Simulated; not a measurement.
```json
{"subject": "Ga2SSe monolayer in a perpendicular field", "lattice_ang": [[3.6817, 0.0, -0.0], [-1.8408, 3.1884, 0.0], [0.0, 0.0, 22.7193]], "atoms": [["Se", 0.3333, 0.6667, 0.3961], ["Ga", 1.0, 1.0, 0.4499], ["Ga", 1.0, 1.0, 0.5576], ["S", 0.3333, 0.6667, 0.6039]], "method": "plane-wave DFT, PBE-D3(BJ), built-in PAW (and 1 further level or step)", "program": "unnamed code", "settings_of_one_run": "cutoff 420 eV, 18×18×1 k-mesh, smearing width 0.02585 eV, 1 layers, stack Ga2SSe monolayer", "cost": "4 runs, 2.4 min in all on 2 threads of Arm Neoverse V2, shared host (the runs of this entry)", "notes": "The program’s warnings: xc potential rough in thin density. Semilocal functionals give gaps that are too small, and excitons are not included. Spin-orbit coupling is left out.", "results": {"gap_without_field": "2.25 eV", "ionisation_energy_upper_face": "6.17 eV", "electron_affinity_upper_face": "3.92 eV", "step_between_the_vacuum_levels": "0.257 eV", "equivalent_conductor_thickness_atoms_held": "6.55 Å"}}
```

[Logs are printed without paths, hosts, clocks, repeated set-up lines and the standing remarks that a program may print on its own settings, such as how far it seeks lower states.]

[Hosts, paths, dates, database ids (printed as entryN), source tags and the programs' standing remarks are cut or masked in the printed files.]

[Maps of the electrostatic potential energy from the program leave out the sawtooth potential of an applied field or a dipole correction, so their vacuum need not be flat; planar profiles and work functions include it.]
